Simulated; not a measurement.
# Bands, cutoff and cost in G0W0 for SnS2/SnS2/SnS2 (1T multilayer)

Wanted: a G0W0 gap for SnS2/SnS2/SnS2 (1T multilayer) that is converged in bands and cutoff, or an estimate of the limit.

Calculated with an electronic-structure code; G0W0 on PBE, plane waves, PAW; PAW set soft_1.

## Step 1: The structure

The cell holds 9 atoms: 3 Sn and 6 S. Cell: a = 3.669 Å, b = 3.669 Å, c = 52.400 Å, α = 90.0°, β = 90.0°, γ = 120.0°. Regions: layer 1 (SnS2), 3 atoms (1 Sn and 2 S); layer 2 (SnS2), 3 atoms (1 Sn and 2 S); layer 3 (SnS2), 3 atoms (1 Sn and 2 S). Vacuum lies along c.

The structure was relaxed with PBE-D3(BJ). The runs that relaxed it are not among those shown. The Coulomb interaction is cut off across the vacuum.

## Step 2: 325 empty bands, screening to 38 eV

G0W0 replaces the xc potential by the self-energy, built once from these orbitals. Only a window of levels is corrected, while the sums run over the empty bands that the input names. This step takes PAW set soft_1 files.

The input, input.yaml:

```yaml
crystal:
  lattice:
    - [3.6694290273, 0.0, 0.0]
    - [-1.8347145136, 3.177818755, 0.0]
    - [0.0, 0.0, 52.4]
  atoms:
    - { symbol: Sn, position: [0.0, 0.0, 0.3889568401] }
    - { symbol: S, position: [0.3333333333, 0.6666666667, 0.4171788905] }
    - { symbol: S, position: [0.6666666667, 0.3333333333, 0.3606875406] }
    - { symbol: Sn, position: [0.0, 0.0, 0.5] }
    - { symbol: S, position: [0.3333333333, 0.6666666667, 0.5282058993] }
    - { symbol: S, position: [0.6666666667, 0.3333333333, 0.4717941007] }
    - { symbol: Sn, position: [0.0, 0.0, 0.6110431599] }
    - { symbol: S, position: [0.3333333333, 0.6666666667, 0.6393124594] }
    - { symbol: S, position: [0.6666666667, 0.3333333333, 0.5828211095] }
  periodic: [true, true, false]
kpoints:
  mp_grid: { grid: [6, 6, 1] }
hamiltonian:
  xc: pbe
  pseudopotentials: { kind: paw, paw: { folder: soft_1 } }
scf:
  occupations: { method: fixed }
gw:
  n_empty_bands: 325
  ecut_chi: 38
  qp_bands: [v3, c3]
  qp_kpoints: band_edges
  screening: { model: contour_deformation }
```

The run is started by

```
dft run input.yaml --threads 3 --pin off --max-ram 92160MiB --backend cuda --events-out ev --progress --plain --runs-dir out --devices 1 --max-vram 13GiB
```

Numbers of over 12 decimals in the logs are rounded to 6 here.

Log:

```text
GPUs: using 1 of 1 available (devices: 1).
Engine: dft, x86_64-unknown-linux-gnu
Pseudopotentials: kind: paw
Pseudopotential: Sn, paw, valence charge 14, recommended cutoff 420 eV (normal), soft_1/Sn.paw
Pseudopotential: S, paw, valence charge 6, recommended cutoff 420 eV (normal), soft_1/S.paw
Functional definition: PBE
  parameter kappa = 0.804
  parameter beta = 0.066725
  exchange = pbe_x(kappa = kappa, mu = beta*pi^2/3)
  correlation = pbe_c(beta = beta)
device memory: the entry about to start is reckoned to put 4.7 GiB on a device that reports 49.6 GiB free (of which the cap on the GPU budget leaves the run 13.0 GiB)
GPU FFT provider: cuFFT
GPU libraries: cuBLAS 13.8.2, cuFFT 12.4.0, cuSOLVER 12.3.4
Crystal: 9 atoms, lattice volume = 611.025 Å³
Basis set: ecut = 420 eV, 11923 PW (Γ)
Bands: 48, of which v1, the nominal top of the filled ones, is band 39 counted from 1 (38 counted from 0)
Symmetry: 12 space group operations
Space group: P-3m1 (ITA 164), of the structure as read, at distance tolerance 8.5e-5 Å
k-points: 7 of 36
Non-local potential: Sn, projectors of the file, l = 0: 2, l = 1: 2, l = 2: 2, l = 3: 1
Non-local potential: S, projectors of the file, l = 0: 2, l = 1: 2, l = 2: 1
PAW form: soft (Blöchl's): semilocal exchange-correlation on the pseudo side does not see the compensation charge
PAW one-centre angular grid: Sn, 590 points (default); XC on 64 Gauss nodes
PAW one-centre angular grid: S, 110 points (default); XC on 64 Gauss nodes
Initial density: superposition of atomic densities (neutral atoms: chi_scale 0, normalization atom)
Initial wavefunctions: pseudopotential atomic-orbital guess
GPU buffer pool allocated for 225000 grid points (all kernels)
GPU transforms: local potential and band sums: pruned to the plane-wave sphere, on 25×25×360
Functional: x = pbe(κ = 0.804, μ = 0.219515), c = pbe(β = 0.066725)
SCF iter   1: F=—  HF=-23490.060615 eV  |F-HF|=—  |Δ(HF+E_count)|=         —  Δρ=2.34e-2  dr2=5.34e0  ethr=3.10e-3  ⟨swp⟩=8.0  Hψ=1699  notcnv=0  defer=45
preconditioner: auto → Resta (q_TF=auto, 1.936 Å⁻¹)  ε∞=1.8  [insulator: Δε(μ)=1.996 eV  Ē_g=15.199 eV  n_scr=32 (ndim 8)  ℏωp=13.3 eV  f_vac=0.652  ε∞_Penn≈1.8  vacuum switching on, ρ_ref=1.7e-2 e/Å³]
SCF iter   2: F=—  HF=-23488.580448 eV  |F-HF|=—  |Δ(HF+E_count)|=    1.48e0  Δρ=9.78e-3  dr2=4.88e-1  ethr=3.10e-3  ⟨swp⟩=4.6  Hψ=870  notcnv=0  defer=46
SCF iter   3: F=—  HF=-23488.517972 eV  |F-HF|=—  |Δ(HF+E_count)|=   6.25e-2  Δρ=4.74e-3  dr2=8.84e-2  ethr=6.25e-4  ⟨swp⟩=3.4  Hψ=537  notcnv=0  defer=48
SCF iter   4: F=—  HF=-23488.527516 eV  |F-HF|=—  |Δ(HF+E_count)|=   9.54e-3  Δρ=1.11e-3  dr2=2.92e-2  ethr=1.13e-4  ⟨swp⟩=4.0  Hψ=749  notcnv=0  defer=48
SCF iter   5: F=—  HF=-23488.531959 eV  |F-HF|=—  |Δ(HF+E_count)|=   4.44e-3  Δρ=1.06e-3  dr2=6.20e-2  ethr=3.74e-5  ⟨swp⟩=4.9  Hψ=611  notcnv=0  defer=48
SCF iter   6: F=—  HF=-23488.525388 eV  |F-HF|=—  |Δ(HF+E_count)|=   6.57e-3  Δρ=2.29e-4  dr2=1.29e-3  ethr=3.74e-5  ⟨swp⟩=3.6  Hψ=484  notcnv=0  defer=49
SCF iter   7: F=—  HF=-23488.525533 eV  |F-HF|=—  |Δ(HF+E_count)|=   1.44e-4  Δρ=8.10e-5  dr2=7.25e-5  ethr=1.65e-6  ⟨swp⟩=3.9  Hψ=764  notcnv=0  defer=48
SCF iter   8: F=—  HF=-23488.525532 eV  |F-HF|=—  |Δ(HF+E_count)|=   3.36e-7  Δρ=3.36e-5  dr2=7.33e-6  ethr=9.30e-8  ⟨swp⟩=3.9  Hψ=737  notcnv=0  defer=48
SCF iter   9: F=—  HF=-23488.525537 eV  |F-HF|=—  |Δ(HF+E_count)|=   4.87e-6  Δρ=6.95e-6  dr2=4.79e-7  ethr=9.39e-9  ⟨swp⟩=3.6  Hψ=777  notcnv=0  defer=48
SCF iter  10: F=-23488.525537 eV  HF=-23488.525537 eV  |F-HF|=3.09e-8  |Δ(HF+E_count)|=   9.78e-8  Δρ=2.02e-6  dr2=5.01e-8  ethr=1.28e-10  ⟨swp⟩=26.3  Hψ=2471  notcnv=0
SCF 1 converged in 10 iterations: F = -23488.525537 eV  dr2 = 5.01e-8
  greatest PAW one-centre occupation: 0.993 electrons in one spin orbital (limit 2), on the Sn atom at site 6 (counted from 0), in its partial waves of l = 2
device memory: the entry about to start is reckoned to put 5.7 GiB (of the 5.8 GiB reckoned in all, the device holds 0.1 GiB already) on a device that reports 49.5 GiB free (of which the cap on the GPU budget leaves the run 12.9 GiB)
NSCF: frozen V_eff on 7 k-points
the band table was solved once the SCF had ended and its energy, with any forces and stress, was formed, with the checks that follow a solve (1985 applications of the Hamiltonian). They found nothing against the state; the energy, forces and stress were not computed again (output.eigenvalues in the input reference)
device memory: the entry about to start is reckoned to put 6.0 GiB on a device that reports 49.6 GiB free (of which the cap on the GPU budget leaves the run 13.0 GiB)
NSCF: frozen V_eff on 7 k-points
G₀W₀ screening: q 1/7
[... further progress lines ...]
SCF converged after 10 iterations
Free energy (F): -23488.525537 eV
Harris-Foulkes:  -23488.525537 eV  (|F-HF|=3.09e-8)
Internal energy: -23488.525537 eV  (E = F + TS)
E sigma→0 (E₀):  -23488.525537 eV
Fermi energy:    -6.728701 eV
--- Per-component energies (eV) ---
  E_band       = -1378.409672
  E_kinetic    = 1137.010068
  E_local      = -357609.834610  (includes V_loc(G=0)·N_el)
  E_nonlocal   = 643.193406
  E_hartree    = 178111.454959
  E_xc         = -907.040017
  E_vxc        = -732.331440  (∫ρ·V_xc dr)
  E_paw        = -16767.319004  (= ΣΔE_a)
  E_vpaw       = -1039.424062  (= ΣTr[D̂ρ^β])
  E_aug_tail   = 0.000883  (compensation charges beyond the density's cutoff)
  E_ewald      = 171904.008777
  E_smearing   = -0.000000  (= −TS)
  E_closure    = 0.000000  (closes the sum)
  Σ components = -23488.525537   (vs F -23488.525537, Δ=0.00e0)
--- Band table (eV; the first three rows and the last of 7) ---
  k-point 0: bands = [... 35 lower, -6.8875, -6.8734, -6.8485, -6.8485, -4.6451, -4.1974, -3.7551, -2.9803, ... 5 higher]
  k-point 1: bands = [... 35 lower, -6.9061, -6.8003, -6.7550, -6.7287, -3.9841, -3.8452, -3.7106, -2.1710, ... 5 higher]
  k-point 2: bands = [... 35 lower, -7.1020, -6.9811, -6.9556, -6.8423, -4.8883, -4.6568, -4.4920, -1.9339, ... 5 higher]
  k-point 6: bands = [... 35 lower, -7.4328, -7.4328, -7.0430, -7.0430, -4.5340, -4.1428, -3.7566, -1.1104, ... 5 higher]
--- G₀W₀: contour deformation, 6 samples at zero and on the imaginary axis and 1 off it, 36 q-points, 325 empty bands' worth ---
  eigenvalues of the whole cell's RPA ε∞ on this k-mesh (on a slab, of 1 + 4πα/V) = 1.2749, 3.5868, 3.5868; static W/v taken at q = 0 is 0.408272
  gw.qp_kpoints: band_edges: 7 of 7 stored k-points solved, in 1 pass; an edge of the gap read off the rows below is read off those points alone
    ik  band        ε_KS         Σx   Σc(E_QP)       V_xc       Z   E_QP_lin       E_QP  E_QP is
     0    37     -6.8734   -17.8547     2.5239   -15.2380  0.7373    -6.9664    -6.9662  root
     0    38     -6.8485   -18.2987     2.2618   -15.9669  0.7407    -6.9186    -6.9184  root
     0    39     -6.8485   -18.2987     2.2618   -15.9669  0.7407    -6.9186    -6.9184  root
     0    40     -4.6451   -11.7492    -2.8037   -15.4098  0.7821    -3.7765    -3.7883  root
     0    41     -4.1974   -11.8598    -2.8398   -15.6484  0.7740    -3.2298    -3.2487  root
     0    42     -3.7551   -12.0740    -3.0517   -16.1356  0.7675    -2.7197    -2.7451  root
     1    37     -6.8003   -18.2119     2.2804   -15.8431  0.7386    -6.8888    -6.8885  root
     1    38     -6.7550   -18.1318     2.5390   -15.4908  0.7387    -6.8572    -6.8570  root
     1    39     -6.7287   -18.2710     2.2636   -15.9481  0.7421    -6.7881    -6.7880  root
     1    40     -3.9841   -11.6522    -3.0118   -15.6736  0.7640    -2.9493    -2.9745  root
     1    41     -3.8452   -11.7932    -3.0478   -15.8889  0.7591    -2.7680    -2.7973  root
     1    42     -3.7106   -11.9202    -3.1286   -16.1032  0.7579    -2.6257    -2.6562  root
     2    37     -6.9811   -17.9813     2.5579   -15.2702  0.7350    -7.1349    -7.1343  root
     2    38     -6.9556   -18.1414     2.3414   -15.6759  0.7357    -7.0801    -7.0797  root
     2    39     -6.8423   -18.2351     2.3098   -15.8389  0.7402    -6.9288    -6.9286  root
     2    40     -4.8883   -10.8920    -2.8003   -14.5806  0.7713    -3.9861    -4.0000  root
     2    41     -4.6568   -10.8808    -2.8812   -14.6983  0.7669    -3.7015    -3.7206  root
     2    42     -4.4920   -10.7557    -3.0042   -14.6833  0.7684    -3.5498    -3.5686  root
     3    37     -7.2148   -18.0315     2.4578   -15.4290  0.7328    -7.3600    -7.3595  root
     3    38     -7.0551   -18.1260     2.3786   -15.6059  0.7339    -7.1971    -7.1966  root
     3    39     -6.9278   -18.2280     2.3397   -15.7868  0.7388    -7.0295    -7.0293  root
     3    40     -5.2012   -10.9178    -2.7038   -14.4715  0.7717    -4.3394    -4.3513  root
     3    41     -5.1909   -10.6995    -2.7248   -14.2835  0.7715    -4.3188    -4.3317  root
     3    42     -5.0029   -11.0506    -2.7024   -14.6135  0.7712    -4.1293    -4.1424  root
[...]
5    41     -4.3548   -11.3488    -2.9077   -15.2518  0.7593    -3.3356    -3.3596  root
     5    42     -4.2224   -11.4962    -2.9876   -15.4854  0.7585    -3.1951    -3.2207  root
     6    37     -7.4328   -17.7178     2.6609   -14.8255  0.7226    -7.6659    -7.6642  root
     6    38     -7.0430   -18.0380     2.5355   -15.3547  0.7337    -7.1913    -7.1908  root
     6    39     -7.0430   -18.0380     2.5355   -15.3547  0.7337    -7.1913    -7.1908  root
     6    40     -4.5340   -10.7503    -2.9024   -14.5694  0.7655    -3.6003    -3.6173  root
     6    41     -4.1428   -11.1388    -3.0522   -15.2073  0.7553    -3.0973    -3.1264  root
     6    42     -3.7566   -11.6416    -3.2695   -15.9839  0.7459    -2.6432    -2.6838  root
```

Elapsed: 30 s, on 1 × NVIDIA H100 80GB HBM3 (shared by 6 runs) with 3 threads of AMD EPYC 7R13 (Zen 3), shared host; peak memory 1.9 GiB.

In the SCF lines HF is the Harris–Foulkes energy and dr2 the Hartree energy of the density residual, in eV; the loop may stop once dr2 is under the threshold and the program's other checks hold. Hψ counts applications of the Hamiltonian.

This step gave:

```
bands summed                                 : 364
plane waves in the screening matrix          : 299
q-points in the mesh                         : 36
G0W0 gap on the mesh                         : 2.437 eV
k of the valence top                         : 0, 0.1667, 0
k of the conduction bottom                   : 0, -0.5, 0
starting gap on the mesh                     : 1.527 eV
Z at the valence top                         : 0.7421
Z at the conduction bottom                   : 0.7717
least direct G0W0 gap on the computed points : 2.678 eV
```

The gap on the mesh goes from 1.53 eV to 2.44 eV, a correction of +0.91 eV. Between the two edge states, bare exchange in place of the xc potential would open the gap by 5.88 eV, and correlation takes back 4.97 eV.

## Step 3: 812 empty bands, screening to 70 eV

Bands and screening cutoff are moved together, since each hides the error of the other.

input.yaml, as its differences from that of step 2:

```diff
@@ -23,5 +23,6 @@
   occupations: { method: fixed }
+  convergence: { dr2_threshold: 1.0e-10 }
 gw:
-  n_empty_bands: 325
-  ecut_chi: 38
+  n_empty_bands: 812
+  ecut_chi: 70.0
   qp_bands: [v3, c3]
```

Log:

```text
GPUs: using 1 of 1 available (devices: 1).
[...]
GPU FFT provider: cuFFT
GPU libraries: cuBLAS 13.8.2, cuFFT 12.4.0, cuSOLVER 12.3.4
Crystal: 9 atoms, lattice volume = 611.025 Å³
Basis set: ecut = 420 eV, 11923 PW (Γ)
Bands: 48, of which v1, the nominal top of the filled ones, is band 39 counted from 1 (38 counted from 0)
[... 1 set-up line as in the run before ...]
[...]
k-points: 7 of 36
[...]
GPU buffer pool allocated for 225000 grid points (all kernels)
[...]
SCF iter   1: F=—  HF=-23490.060615 eV  |F-HF|=—  |Δ(HF+E_count)|=         —  Δρ=2.34e-2  dr2=5.34e0  ethr=3.10e-3  ⟨swp⟩=8.0  Hψ=1699  notcnv=0  defer=45
[...]
SCF iter  13: F=-23488.525537 eV  HF=-23488.525537 eV  |F-HF|=3.75e-10  |Δ(HF+E_count)|=  2.58e-10  Δρ=5.66e-8  dr2=4.41e-11  ethr=1.00e-12  ⟨swp⟩=24.7  Hψ=2829  notcnv=0
SCF 1 converged in 13 iterations: F = -23488.525537 eV  dr2 = 4.41e-11
[...]
NSCF: frozen V_eff on 7 k-points
[...]
G₀W₀ screening: q 1/7
[... further progress lines ...]
SCF converged after 13 iterations
Free energy (F): -23488.525537 eV
[...]
Internal energy: -23488.525537 eV  (E = F + TS)
E sigma→0 (E₀):  -23488.525537 eV
Fermi energy:    -6.728829 eV
[...]
--- Band table (eV; the first three rows and the last of 7) ---
  k-point 0: bands = [... 35 lower, -6.8876, -6.8735, -6.8487, -6.8487, -4.6452, -4.1975, -3.7552, -2.9804, ... 5 higher]
  k-point 1: bands = [... 35 lower, -6.9062, -6.8004, -6.7552, -6.7288, -3.9842, -3.8453, -3.7107, -2.1710, ... 5 higher]
  k-point 2: bands = [... 35 lower, -7.1021, -6.9813, -6.9557, -6.8424, -4.8884, -4.6569, -4.4921, -1.9340, ... 5 higher]
  k-point 6: bands = [... 35 lower, -7.4329, -7.4329, -7.0432, -7.0432, -4.5342, -4.1428, -3.7568, -1.1105, ... 5 higher]
[...]
bands read: the sum over 851 bands ends inside a degenerate multiplet in 1 slot, whose members it reads at an even weight; the widest, k=0: bands 851 to 852 (counted from 1) at 1/2 each
[...]
0    37     -6.8735   -17.8547     2.2272   -15.2380  0.7303    -7.2668    -7.2631  root
     0    38     -6.8487   -18.2987     1.9760   -15.9669  0.7323    -7.2073    -7.2044  root
     0    39     -6.8487   -18.2987     1.9760   -15.9669  0.7323    -7.2073    -7.2044  root
     0    40     -4.6452   -11.7492    -3.0950   -15.4099  0.7755    -4.0751    -4.0796  root
     0    41     -4.1975   -11.8598    -3.1493   -15.6484  0.7674    -3.5509    -3.5583  root
     0    42     -3.7552   -12.0741    -3.3846   -16.1357  0.7608    -3.0684    -3.0782  root
     1    37     -6.8004   -18.2119     1.9936   -15.8431  0.7303    -7.1788    -7.1755  root
     1    38     -6.7552   -18.1318     2.2396   -15.4908  0.7314    -7.1603    -7.1565  root
[...]
6    39     -7.0432   -18.0380     2.2618   -15.3547  0.7265    -7.4692    -7.4646  root
     6    40     -4.5342   -10.7503    -3.2099   -14.5694  0.7597    -3.9184    -3.9250  root
     6    41     -4.1428   -11.1388    -3.3720   -15.2073  0.7491    -3.4348    -3.4464  root
     6    42     -3.7568   -11.6416    -3.6074   -15.9839  0.7392    -3.0046    -3.0219  root
```

It took 70 s on 1 × NVIDIA H100 80GB HBM3 (shared by 6 runs) with 3 threads; peak memory 3.4 GiB; 1.9 min of CPU time.

Numbers from this step:

- bands summed: 851
- plane waves in the screening matrix: 869
- q-points in the mesh: 36
- G0W0 gap on the mesh: 2.429 eV
- k of the valence top: 0, 0.1667, 0
- k of the conduction bottom: 0, -0.5, 0
- starting gap on the mesh: 1.527 eV
- Z at the valence top: 0.7338
- Z at the conduction bottom: 0.7660
- least direct G0W0 gap on the computed points: 2.657 eV

Against the run with 6×6×1 mesh, 325 empty bands, screening to 38 eV, PAW set soft_1 files, the gap moves by −0.007 eV.

## Step 4: Convergence and cost

Times are wall times on 1 × NVIDIA H100 80GB HBM3 (shared by 6 runs) with 3 threads of AMD EPYC 7R13 (Zen 3), shared host, good to a factor of about two.

| mesh | files | frequency | bands summed | cutoff (eV) | start (eV) | G0W0 (eV) | time | host memory (GiB) |
| --- | --- | --- | --- | --- | --- | --- | --- | --- |
| 6×6×1 | PAW set soft_1 | contour deformation | 364 | 38 | 1.527 | 2.437 | 30 s | 1.9 |
| 6×6×1 | PAW set soft_1 | contour deformation | 851 | 70 | 1.527 | 2.429 | 70 s | 3.4 |

The parts of the quasiparticle energy at the two band edges (eV; QP = start + Σx + Σc − Vxc):

| run | edge | start | Σx | Σc | Vxc | Z | QP |
| --- | --- | --- | --- | --- | --- | --- | --- |
| 364 bands | valence top | -6.73 | -18.27 | 2.26 | -15.95 | 0.74 | -6.79 |
| 364 bands | conduction bottom | -5.20 | -10.92 | -2.70 | -14.47 | 0.77 | -4.35 |
| 851 bands | valence top | -6.73 | -18.27 | 1.97 | -15.95 | 0.73 | -7.08 |
| 851 bands | conduction bottom | -5.20 | -10.92 | -3.00 | -14.47 | 0.77 | -4.65 |

## Step 5: Outcome

| Property | Result |
| --- | --- |
| 364 bands, 38 eV | 2.437 eV |
| 851 bands, 70 eV | 2.429 eV |
| estimated limit in bands and cutoff | 2.42 eV |
| mesh and start | 6×6×1, PBE |

A line in one over the bands through the two rungs gives 2.42 eV, −0.01 eV from the top rung; with two points alone it is an unchecked estimate. The rungs stand 0.01 eV (364 bands) and 0.01 eV (851 bands) from it. From 364 to 851 bands the gap moves by −0.01 eV while the time grows 2.3-fold. Σc changes by −0.29 eV at the valence top and −0.30 eV at the conduction bottom, so the levels themselves move more than the gap between them. The 6×6×1 mesh misses a band edge: over a band path and its finer mesh (run apart) the PBE gap is 1.47 eV, so the G0W0 gap over the zone may lie about 0.06 eV below its value on the mesh. The mesh in the plane is coarse for a sheet; gap and any exciton binding can still move on denser ones. The many-body steps are scalar-relativistic: spin-orbit coupling is not in them.

[Paths, hosts, dates, memory and timing lines, banners, echoed tables and standing remarks are left out of the program output.]

[Logs are printed without paths, hosts, clocks, repeated set-up lines and the standing remarks that a program may print on its own settings, such as how far it seeks lower states.]

[Runs of the session that timed out or met a known fault of the program may be left out.]

[Cells called generated may have been cut or substituted from an entry of the Crystallography Open Database or the Materials Project.]

[Hosts, paths, dates, database ids (printed as entryN), source tags and the programs' standing remarks are cut or masked in the printed files.]
